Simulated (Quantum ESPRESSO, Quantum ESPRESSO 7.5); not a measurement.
# 1T-NiS2, 1 layer: vacuum convergence

Which setting serves for 1T-NiS2, 1 layer? The runs below step through one kind of setting.

Program: Quantum ESPRESSO 7.5. Level of theory: plane-wave DFT, PBE, GBRV ultrasoft pseudopotentials. Results are calculated unless marked as measured.

## Step 1: Set-up

The cell holds 3 atoms: 2 S and 1 Ni. Its edges and angles: a = 3.350 Å, b = 3.350 Å, c = 26.037 Å, α = 90.0°, β = 90.0°, γ = 120.0°. It derives from NiS2. Vacuum lies along c.

This run has no spin polarisation, although Ni can carry a moment. A spin-polarised state was not tried and may lie lower.

## Step 2: SCF with pw.x: 24 Å of vacuum

The first run is the reference of the series.

The input, c0.in:

```
&control
  prefix = 'c0'
  outdir = './out'
  pseudo_dir = './pseudo'
  calculation = 'scf'
  tprnfor = .true.
/
&system
  ibrav = 0
  nat = 3
  ntyp = 2
  ecutwfc = 40
  ecutrho = 200
  occupations = 'smearing'
  smearing = 'fd'
  degauss = 0.004
/
&electrons
  conv_thr = 1e-07
  mixing_beta = 0.4
  electron_maxstep = 120
  mixing_mode = 'local-TF'
/
ATOMIC_SPECIES
  S   32.0600  s_pbe_v1.4.uspp.F.UPF
  Ni  58.6934  ni_pbe_v1.4.uspp.F.UPF
CELL_PARAMETERS angstrom
  3.35000000000000 0.00000000000000 0.00000000000000
  -1.67500000000000 2.90118510267787 0.00000000000000
  0.00000000000000 0.00000000000000 26.03741273841769
ATOMIC_POSITIONS crystal
  S   0.666666666667 0.333333333333 0.460875284367
  Ni  0.000000000000 0.000000000000 0.500000000000
  S   0.333333333333 0.666666666667 0.539124715633
K_POINTS automatic
  12 12 1 0 0 0
```

Launch:

```sh
OMP_NUM_THREADS=1 mpirun -n 4 pw.x -nk 4 -in c0.in > c0.out
```

What it wrote:

```text
Program PWSCF v.7.5 starts
[citation notice left out]

     Parallel version (MPI & OpenMP), running on       4 processor cores
     Number of MPI processes:                 4
     Threads/MPI process:                     1

     MPI processes distributed on     1 nodes
[...]
Current dimensions of program PWSCF are:
     Max number of different atomic species (ntypx) = 10
     Max number of k-points (npk) =  40000
     Max angular momentum in pseudopotentials (lmaxx) =  4
     Message from routine setup:
     using ibrav=0 with symmetry is DISCOURAGED, use correct ibrav instead

     K-points division:     npool     =       4
     Subspace diagonalization in iterative solution of the eigenvalue problem:
     a serial algorithm will be used

     G-vector sticks info
     --------------------
     sticks:   dense  smooth     PW     G-vecs:    dense   smooth      PW
     Sum         559     439    139                81647    58357    9787

     Using Slab Decomposition

     bravais-lattice index     =            0
     lattice parameter (alat)  =       6.3306  a.u.
     unit-cell volume          =    1707.7122 (a.u.)^3
     number of atoms/cell      =            3
     number of atomic types    =            2
     number of electrons       =        30.00
     number of Kohn-Sham states=           19
     kinetic-energy cutoff     =      40.0000  Ry
     charge density cutoff     =     200.0000  Ry
     scf convergence threshold =      1.0E-07
     mixing beta               =       0.4000
     number of iterations used =            8  local-TF  mixing
     Exchange-correlation=  SLA  PW   PBX  PBC
                           (   1   4   3   4   0   0   0)

     celldm(1)=   6.330583  celldm(2)=   0.000000  celldm(3)=   0.000000
     celldm(4)=   0.000000  celldm(5)=   0.000000  celldm(6)=   0.000000

     crystal axes: (cart. coord. in units of alat)
               a(1) = (   1.000000   0.000000   0.000000 )
               a(2) = (  -0.500000   0.866025   0.000000 )
               a(3) = (   0.000000   0.000000   7.772362 )

     reciprocal axes: (cart. coord. in units 2 pi/alat)
               b(1) = (  1.000000  0.577350 -0.000000 )
               b(2) = (  0.000000  1.154701  0.000000 )
               b(3) = (  0.000000 -0.000000  0.128661 )

     PseudoPot. # 1 for S  read from file:
     ./pseudo/s_pbe_v1.4.uspp.F.UPF
     Pseudo is Ultrasoft + core correction, Zval =  6.0
     Generated by new atomic code, or converted to UPF format
     Using radial grid of  907 points,  6 beta functions with:
                l(1) =   0
                l(2) =   0
                l(3) =   1
                l(4) =   1
                l(5) =   2
                l(6) =   2
     Q(r) pseudized with  8 coefficients,  rinner =    1.300   1.300   1.300
                                                       1.300   1.300

     PseudoPot. # 2 for Ni read from file:
     ./pseudo/ni_pbe_v1.4.uspp.F.UPF
     Pseudo is Ultrasoft + core correction, Zval = 18.0
     Generated by new atomic code, or converted to UPF format
     Using radial grid of  865 points,  6 beta functions with:
                l(1) =   0
                l(2) =   0
                l(3) =   1
                l(4) =   1
                l(5) =   2
                l(6) =   2
     Q(r) pseudized with 10 coefficients,  rinner =    0.980   0.980   0.980
                                                       0.980   0.980

     atomic species   valence    mass     pseudopotential
     S                 6.00    32.06000     S ( 1.00)
     Ni               18.00    58.69340     Ni( 1.00)

     12 Sym. Ops., with inversion, found

   Cartesian axes

     site n.     atom                  positions (alat units)
         1        S      tau(   1) = (   0.5000000   0.2886751   3.5820896  )
         2        Ni     tau(   2) = (   0.0000000   0.0000000   3.8861810  )
         3        S      tau(   3) = (  -0.0000000   0.5773503   4.1902725  )

     number of k points=    19  Fermi-Dirac smearing, width (Ry)=  0.0040
                       cart. coord. in units 2pi/alat
        k(    1) = (   0.0000000   0.0000000   0.0000000), wk =   0.0138889
        k(    2) = (   0.0000000   0.0962250   0.0000000), wk =   0.0833333
        k(    3) = (   0.0000000   0.1924501   0.0000000), wk =   0.0833333
        k(    4) = (   0.0000000   0.2886751   0.0000000), wk =   0.0833333
        k(    5) = (   0.0000000   0.3849002   0.0000000), wk =   0.0833333
        k(    6) = (   0.0000000   0.4811252   0.0000000), wk =   0.0833333
        k(    7) = (   0.0000000  -0.5773503   0.0000000), wk =   0.0416667
        k(    8) = (   0.0833333   0.1443376   0.0000000), wk =   0.0833333
        k(    9) = (   0.0833333   0.2405626   0.0000000), wk =   0.1666667
        k(   10) = (   0.0833333   0.3367877   0.0000000), wk =   0.1666667
[...]
k(   19) = (   0.3333333   0.5773503   0.0000000), wk =   0.0277778

     Dense  grid:    81647 G-vectors     FFT dimensions: (  30,  30, 225)

     Smooth grid:    58357 G-vectors     FFT dimensions: (  25,  25, 200)

     Estimated max dynamical RAM per process >     130.95 MB

     Estimated total dynamical RAM >     463.98 MB

     Check: negative core charge=   -0.000003

     Initial potential from superposition of free atoms

     starting charge      27.9999, renormalised to      30.0000

     negative rho (up, down):  1.582E-03 0.000E+00
     Starting wfcs are   21 randomized atomic wfcs

     total cpu time spent up to now is        1.8 secs

     per-process dynamical memory:    64.2 Mb

     Self-consistent Calculation

     iteration #  1     ecut=    40.00 Ry     beta= 0.40
     Davidson diagonalization with overlap
     ethr =  1.00E-02,  avg # of iterations = 10.8

     negative rho (up, down):  5.246E-02 0.000E+00

     total cpu time spent up to now is        6.7 secs

     total energy              =    -386.41515585 Ry
     estimated scf accuracy    <      51.02104167 Ry

     iteration #  2     ecut=    40.00 Ry     beta= 0.40
[...]
negative rho (up, down):  3.640E-02 0.000E+00

[...]
total energy              =    -391.42848478 Ry
     estimated scf accuracy    <       1.05238433 Ry

     iteration #  3     ecut=    40.00 Ry     beta= 0.40
[...]
negative rho (up, down):  2.942E-02 0.000E+00

[...]
total energy              =    -391.50837246 Ry
     estimated scf accuracy    <       0.08018068 Ry

     iteration #  4     ecut=    40.00 Ry     beta= 0.40
[...]
negative rho (up, down):  1.505E-02 0.000E+00

[...]
total energy              =    -391.49617658 Ry
     estimated scf accuracy    <       0.04788195 Ry

     iteration #  5     ecut=    40.00 Ry     beta= 0.40
[...]
negative rho (up, down):  1.171E-02 0.000E+00

[...]
total energy              =    -391.50140870 Ry
     estimated scf accuracy    <       0.00495795 Ry

     iteration #  6     ecut=    40.00 Ry     beta= 0.40
[...]
negative rho (up, down):  6.128E-03 0.000E+00

[...]
total energy              =    -391.50123315 Ry
     estimated scf accuracy    <       0.00269197 Ry

     iteration #  7     ecut=    40.00 Ry     beta= 0.40
[...]
negative rho (up, down):  4.486E-03 0.000E+00

[...]
total energy              =    -391.50134503 Ry
     estimated scf accuracy    <       0.00085494 Ry

     iteration #  8     ecut=    40.00 Ry     beta= 0.40
[...]
negative rho (up, down):  1.347E-03 0.000E+00

[...]
total energy              =    -391.50142555 Ry
     estimated scf accuracy    <       0.00034449 Ry

     iteration #  9     ecut=    40.00 Ry     beta= 0.40
[...]
negative rho (up, down):  5.992E-04 0.000E+00

[...]
total energy              =    -391.50148514 Ry
     estimated scf accuracy    <       0.00023651 Ry

     iteration # 10     ecut=    40.00 Ry     beta= 0.40
[...]
negative rho (up, down):  1.205E-03 0.000E+00

[...]
total energy              =    -391.50145423 Ry
     estimated scf accuracy    <       0.00020585 Ry

     iteration # 11     ecut=    40.00 Ry     beta= 0.40
[...]
negative rho (up, down):  1.390E-03 0.000E+00

[...]
total energy              =    -391.50146354 Ry
     estimated scf accuracy    <       0.00006243 Ry

     iteration # 12     ecut=    40.00 Ry     beta= 0.40
[...]
negative rho (up, down):  2.372E-03 0.000E+00

[...]
total energy              =    -391.50146813 Ry
     estimated scf accuracy    <       0.00003318 Ry

     iteration # 13     ecut=    40.00 Ry     beta= 0.40
[...]
negative rho (up, down):  2.203E-03 0.000E+00

[...]
total energy              =    -391.50147678 Ry
     estimated scf accuracy    <       0.00001765 Ry

     iteration # 14     ecut=    40.00 Ry     beta= 0.40
[...]
negative rho (up, down):  1.715E-03 0.000E+00

[...]
total energy              =    -391.50148107 Ry
     estimated scf accuracy    <       0.00000408 Ry

     iteration # 15     ecut=    40.00 Ry     beta= 0.40
[...]
negative rho (up, down):  1.675E-03 0.000E+00

[...]
total energy              =    -391.50148223 Ry
     estimated scf accuracy    <       0.00000062 Ry

     iteration # 16     ecut=    40.00 Ry     beta= 0.40
[...]
negative rho (up, down):  1.659E-03 0.000E+00

[...]
total energy              =    -391.50148229 Ry
     estimated scf accuracy    <       0.00000025 Ry

     iteration # 17     ecut=    40.00 Ry     beta= 0.40
[...]
negative rho (up, down):  1.659E-03 0.000E+00

[...]
End of self-consistent calculation

          k = 0.0000 0.0000 0.0000 (  7311 PWs)   bands (ev):

  -107.1927 -67.6755 -67.6755 -67.3897 -18.5628 -15.1216  -8.2180  -8.2180
    -8.0887  -5.6984  -5.6984  -4.0609  -3.4472  -3.2297  -3.2297  -1.0271
    -1.0271   2.0309   2.1007

          k = 0.0000 0.0962 0.0000 (  7323 PWs)   bands (ev):

  -107.1927 -67.6759 -67.6756 -67.3896 -18.4673 -15.1082  -8.3032  -8.1729
    -8.0156  -5.7967  -5.7594  -4.2248  -3.5004  -3.3469  -3.2770  -1.3261
    -1.0457   2.2096   2.2287

          k = 0.0000 0.1925 0.0000 (  7345 PWs)   bands (ev):

  -107.1927 -67.6770 -67.6759 -67.3895 -18.1872 -15.0809  -8.5127  -8.0423
    -7.8159  -6.1713  -5.9134  -4.7081  -3.8594  -3.6885  -2.8935  -1.9961
    -1.0538   2.5712   2.5929

          k = 0.0000 0.2887 0.0000 (  7321 PWs)   bands (ev):

  -107.1926 -67.6784 -67.6763 -67.3893 -17.7441 -15.0786  -8.7849  -7.8410
    -7.6176  -6.7659  -6.0930  -5.0685  -4.2231  -4.1877  -2.9245  -2.2354
    -1.0146   2.8362   3.0906

          k = 0.0000 0.3849 0.0000 (  7307 PWs)   bands (ev):

  -107.1925 -67.6799 -67.6767 -67.3891 -17.1816 -15.1611  -9.1697  -7.7964
    -7.6047  -6.8073  -6.2239  -5.2617  -4.7358  -4.6463  -3.5525  -1.8236
    -0.9557   2.5725   3.6396

          k = 0.0000 0.4811 0.0000 (  7283 PWs)   bands (ev):

  -107.1925 -67.6809 -67.6770 -67.3890 -16.5838 -15.3812  -9.6234  -7.8886
    -7.4042  -6.6547  -6.2425  -5.3673  -5.2196  -4.8606  -4.1228  -1.5276
    -0.9097   2.3842   4.1262

[...]
the Fermi energy is    -2.4614 ev

!    total energy              =    -391.50148236 Ry
     estimated scf accuracy    <          7.6E-09 Ry
     smearing contrib. (-TS)   =      -0.00006792 Ry
     internal energy E=F+TS    =    -391.50141444 Ry

     The total energy is F=E-TS. E is the sum of the following terms:
     one-electron contribution =   -2401.21736520 Ry
     hartree contribution      =    1199.83476848 Ry
     xc contribution           =     -52.50205220 Ry
     ewald contribution        =     862.38323448 Ry

     convergence has been achieved in  17 iterations

     negative rho (up, down):  1.659E-03 0.000E+00

     Forces acting on atoms (cartesian axes, Ry/au):

     atom    1 type  1   force =     0.00000000   -0.00000000   -0.07865429
     atom    2 type  2   force =     0.00000000    0.00000000    0.00000000
     atom    3 type  1   force =     0.00000000    0.00000000    0.07865429

     Total force =     0.111234     Total SCF correction =     0.000180

[...]
=------------------------------------------------------------------------------=
   JOB DONE.
=------------------------------------------------------------------------------=
```

Run time: 60 s. Hardware: 4 MPI ranks of Arm Neoverse N1, shared host; peak memory 0.59 GiB; 4 min of CPU time.

Read from the output:

| Item | Value |
| --- | --- |
| free energy | -5326.6490 eV |
| energy at zero smearing | -5326.6486 eV |
| Fermi energy | -2.461 eV |
| valence top, on the run's zero | -2.721 eV |
| conduction bottom, on the run's zero | -2.235 eV |
| gap by band count | 0.4858 eV |

The program's own clock; routines nest. Time by routine:

```tsv
routine	wall time (s)	calls
PWSCF	59.48	1
electrons	57.03	1
c_bands	31.13	17
cegterg	28.11	85
h_psi	22.58	523
fftw	21.06	10473
vloc_psi	19.59	523
mix_rho	10.9	17
sum_band	8.78	17
ffts	5.92	2003
newd	4.2	18
v_of_rho	2.14	18
calbec	2	628
init_run	1.61	1
```

The run needed 17 iterations to bring the estimated error under 1e-07 Ry; the largest force on any atom, held or free, is 2.02 eV/Å, so this geometry is far from relaxed and its levels are not those of the real material.

## Step 3: Electrostatic potential

plot_num = 11 writes the bare and Hartree potential. It leaves out exchange and correlation, which fade slowly, so it flattens close to the surface.

The input, c0.pot.in:

```
&inputpp
  prefix = 'c0'
  outdir = './out'
  filplot = 'c0.pot.dat'
  plot_num = 11
/
```

Launch:

```sh
OMP_NUM_THREADS=1 mpirun -n 4 pp.x -in c0.pot.in > c0.pot.out
```

What it wrote:

```text
[banner, memory and clock lines left out]
Program POST-PROC v.7.5 starts

          URL

     ./out/c0.save/

     IMPORTANT: XC functional enforced from input :
     Exchange-correlation= PBE
                           (   1   4   3   4   0   0   0)
     Any further DFT definition will be discarded
     Please, verify this is what you really want

     Check: negative core charge=   -0.000003

     negative rho (up, down):  1.659E-03 0.000E+00

     Calling punch_plot, plot_num =  11
     Writing data to file  c0.pot.dat
     Message from routine chdens:
     namelist plot not found or invalid, exiting
```

The job ended after 1.4 s (4 MPI ranks; peak memory 0.1 GiB).

This step gave:

- potential in the middle of the vacuum, over the valence top: 5.556 eV

Electrostatic potential energy of an electron; zero at the highest filled level of the SCF mesh. Potential energy, planar mean against z:

z (Å), potential energy, planar mean (eV) and a bar from the least value:
```
        0        5.6 ##############################
        1        5.6 ##############################
        2        5.6 ##############################
        3        5.6 ##############################
        4        5.6 ##############################
        5        5.6 ##############################
        6        5.6 ##############################
        7        5.6 ##############################
        8        5.6 ##############################
        9        5.5 ##############################
       10        5.4 ##############################
       11        3.4 ###########################
       12      -12.9 ###
       13      -15.3 
       14      -13.1 ###
       15        3.1 ##########################
       16        5.4 ##############################
       17        5.5 ##############################
       18        5.6 ##############################
       19        5.6 ##############################
       20        5.6 ##############################
       21        5.6 ##############################
       22        5.6 ##############################
       23        5.6 ##############################
       24        5.6 ##############################
       25        5.6 ##############################
```

Inside the slab this potential holds the local part of the pseudopotentials, which can be repulsive at the nuclei; only its value in the vacuum has a meaning of its own.

## Step 4: Self-consistent run: 18 Å of vacuum

c2.in is the input of step 2 with these lines changed:

```diff
@@ -1,3 +1,3 @@
 &control
-  prefix = 'c0'
+  prefix = 'c2'
   outdir = './out'
@@ -29,7 +29,7 @@
   -1.67500000000000 2.90118510267787 0.00000000000000
-  0.00000000000000 0.00000000000000 26.03741273841769
+  0.00000000000000 0.00000000000000 20.03741273841769
 ATOMIC_POSITIONS crystal
-  S   0.666666666667 0.333333333333 0.460875284367
+  S   0.666666666667 0.333333333333 0.449159785123
   Ni  0.000000000000 0.000000000000 0.500000000000
-  S   0.333333333333 0.666666666667 0.539124715633
+  S   0.333333333333 0.666666666667 0.550840214877
 K_POINTS automatic
```

Launch:

```sh
OMP_NUM_THREADS=1 mpirun -n 4 pw.x -nk 4 -in c2.in > c2.out
```

What it wrote:

```text
[banner, memory and clock lines left out]
Program PWSCF v.7.5 starts
[...]
Message from routine setup:
[...]
number of electrons       =        30.00
     number of Kohn-Sham states=           19
     kinetic-energy cutoff     =      40.0000  Ry
     charge density cutoff     =     200.0000  Ry
[...]
number of k points=    19  Fermi-Dirac smearing, width (Ry)=  0.0040
[...]
Dense  grid:    62925 G-vectors     FFT dimensions: (  30,  30, 180)
[...]
negative rho (up, down):  1.212E-03 0.000E+00
     Starting wfcs are   21 randomized atomic wfcs
[...]
negative rho (up, down):  4.689E-02 0.000E+00
[...]
estimated scf accuracy    <      51.08821040 Ry
[...]
negative rho (up, down):  2.954E-02 0.000E+00
[...]
estimated scf accuracy    <       0.76879697 Ry
[...]
negative rho (up, down):  2.126E-02 0.000E+00
[...]
estimated scf accuracy    <       0.07944599 Ry
[...]
negative rho (up, down):  5.430E-03 0.000E+00
[...]
estimated scf accuracy    <       0.04647656 Ry
[...]
negative rho (up, down):  1.760E-03 0.000E+00
[...]
estimated scf accuracy    <       0.00391624 Ry
[...]
negative rho (up, down):  2.617E-04 0.000E+00
[...]
estimated scf accuracy    <       0.00277484 Ry
[...]
negative rho (up, down):  6.097E-05 0.000E+00
[...]
estimated scf accuracy    <       0.00152625 Ry
[...]
negative rho (up, down):  2.998E-06 0.000E+00
[...]
estimated scf accuracy    <       0.00124249 Ry
[...]
negative rho (up, down):  1.488E-05 0.000E+00
[...]
estimated scf accuracy    <       0.00077582 Ry
[...]
negative rho (up, down):  2.546E-03 0.000E+00
[...]
estimated scf accuracy    <       0.00063611 Ry
[...]
negative rho (up, down):  1.862E-03 0.000E+00
[...]
estimated scf accuracy    <       0.00007847 Ry
[...]
negative rho (up, down):  1.403E-03 0.000E+00
[...]
estimated scf accuracy    <       0.00001700 Ry
[...]
negative rho (up, down):  1.312E-03 0.000E+00
[...]
estimated scf accuracy    <       0.00000104 Ry
[...]
negative rho (up, down):  1.278E-03 0.000E+00
[...]
estimated scf accuracy    <       0.00000037 Ry
[...]
negative rho (up, down):  1.268E-03 0.000E+00
[...]
the Fermi energy is    -1.6130 ev
!    total energy              =    -391.50149195 Ry
     estimated scf accuracy    <       0.00000004 Ry
     smearing contrib. (-TS)   =      -0.00006792 Ry
     internal energy E=F+TS    =    -391.50142404 Ry
[...]
one-electron contribution =   -1793.17856195 Ry
     hartree contribution      =     896.75191537 Ry
     xc contribution           =     -52.50226666 Ry
     ewald contribution        =     557.42748920 Ry
     convergence has been achieved in  15 iterations
     negative rho (up, down):  1.268E-03 0.000E+00
[...]
Total force =     0.111074     Total SCF correction =     0.000100
[...]
```

Run time: 42 s. Hardware: 4 MPI ranks; peak memory 0.48 GiB.

Read from the output:

```
free energy                          : -5326.6492 eV
energy at zero smearing              : -5326.6487 eV
Fermi energy                         : -1.613 eV
valence top, on the run's zero       : -1.873 eV
conduction bottom, on the run's zero : -1.387 eV
gap by band count                    : 0.4859 eV
```

The program's own clock; routines nest. Time by routine:

```tsv
routine	wall time (s)	calls
PWSCF	41.48	1
electrons	39.46	1
c_bands	21.28	15
cegterg	19.11	75
h_psi	15.29	439
fftw	14.26	9269
vloc_psi	13.23	439
mix_rho	7.69	15
sum_band	6.11	15
ffts	4.34	1753
newd	2.97	16
v_of_rho	1.52	16
calbec	1.38	534
init_run	1.32	1
```

## Step 5: Potential by pp.x

The input, c2.pot.in:

```
&inputpp
  prefix = 'c2'
  outdir = './out'
  filplot = 'c2.pot.dat'
  plot_num = 11
/
```

Launch:

```sh
OMP_NUM_THREADS=1 mpirun -n 4 pp.x -in c2.pot.in > c2.pot.out
```

The job ended after 1.6 s (4 MPI ranks; peak memory 0.1 GiB).

Counted from each run's own zero (the valence top), the vacuum level differs from the first run's by +0 meV.

(Continued in part 2 of 2.)

[Logs are printed without paths, hosts, clocks, repeated set-up lines and the standing remarks that a program may print on its own settings, such as how far it seeks lower states.]

[Hosts, paths, dates, database ids (printed as entryN), source tags and the programs' standing remarks are cut or masked in the printed files.]

[Maps of the electrostatic potential energy from the unnamed code leave out the sawtooth potential of an applied field or a dipole correction, so their vacuum need not be flat; planar profiles and work functions include it.]
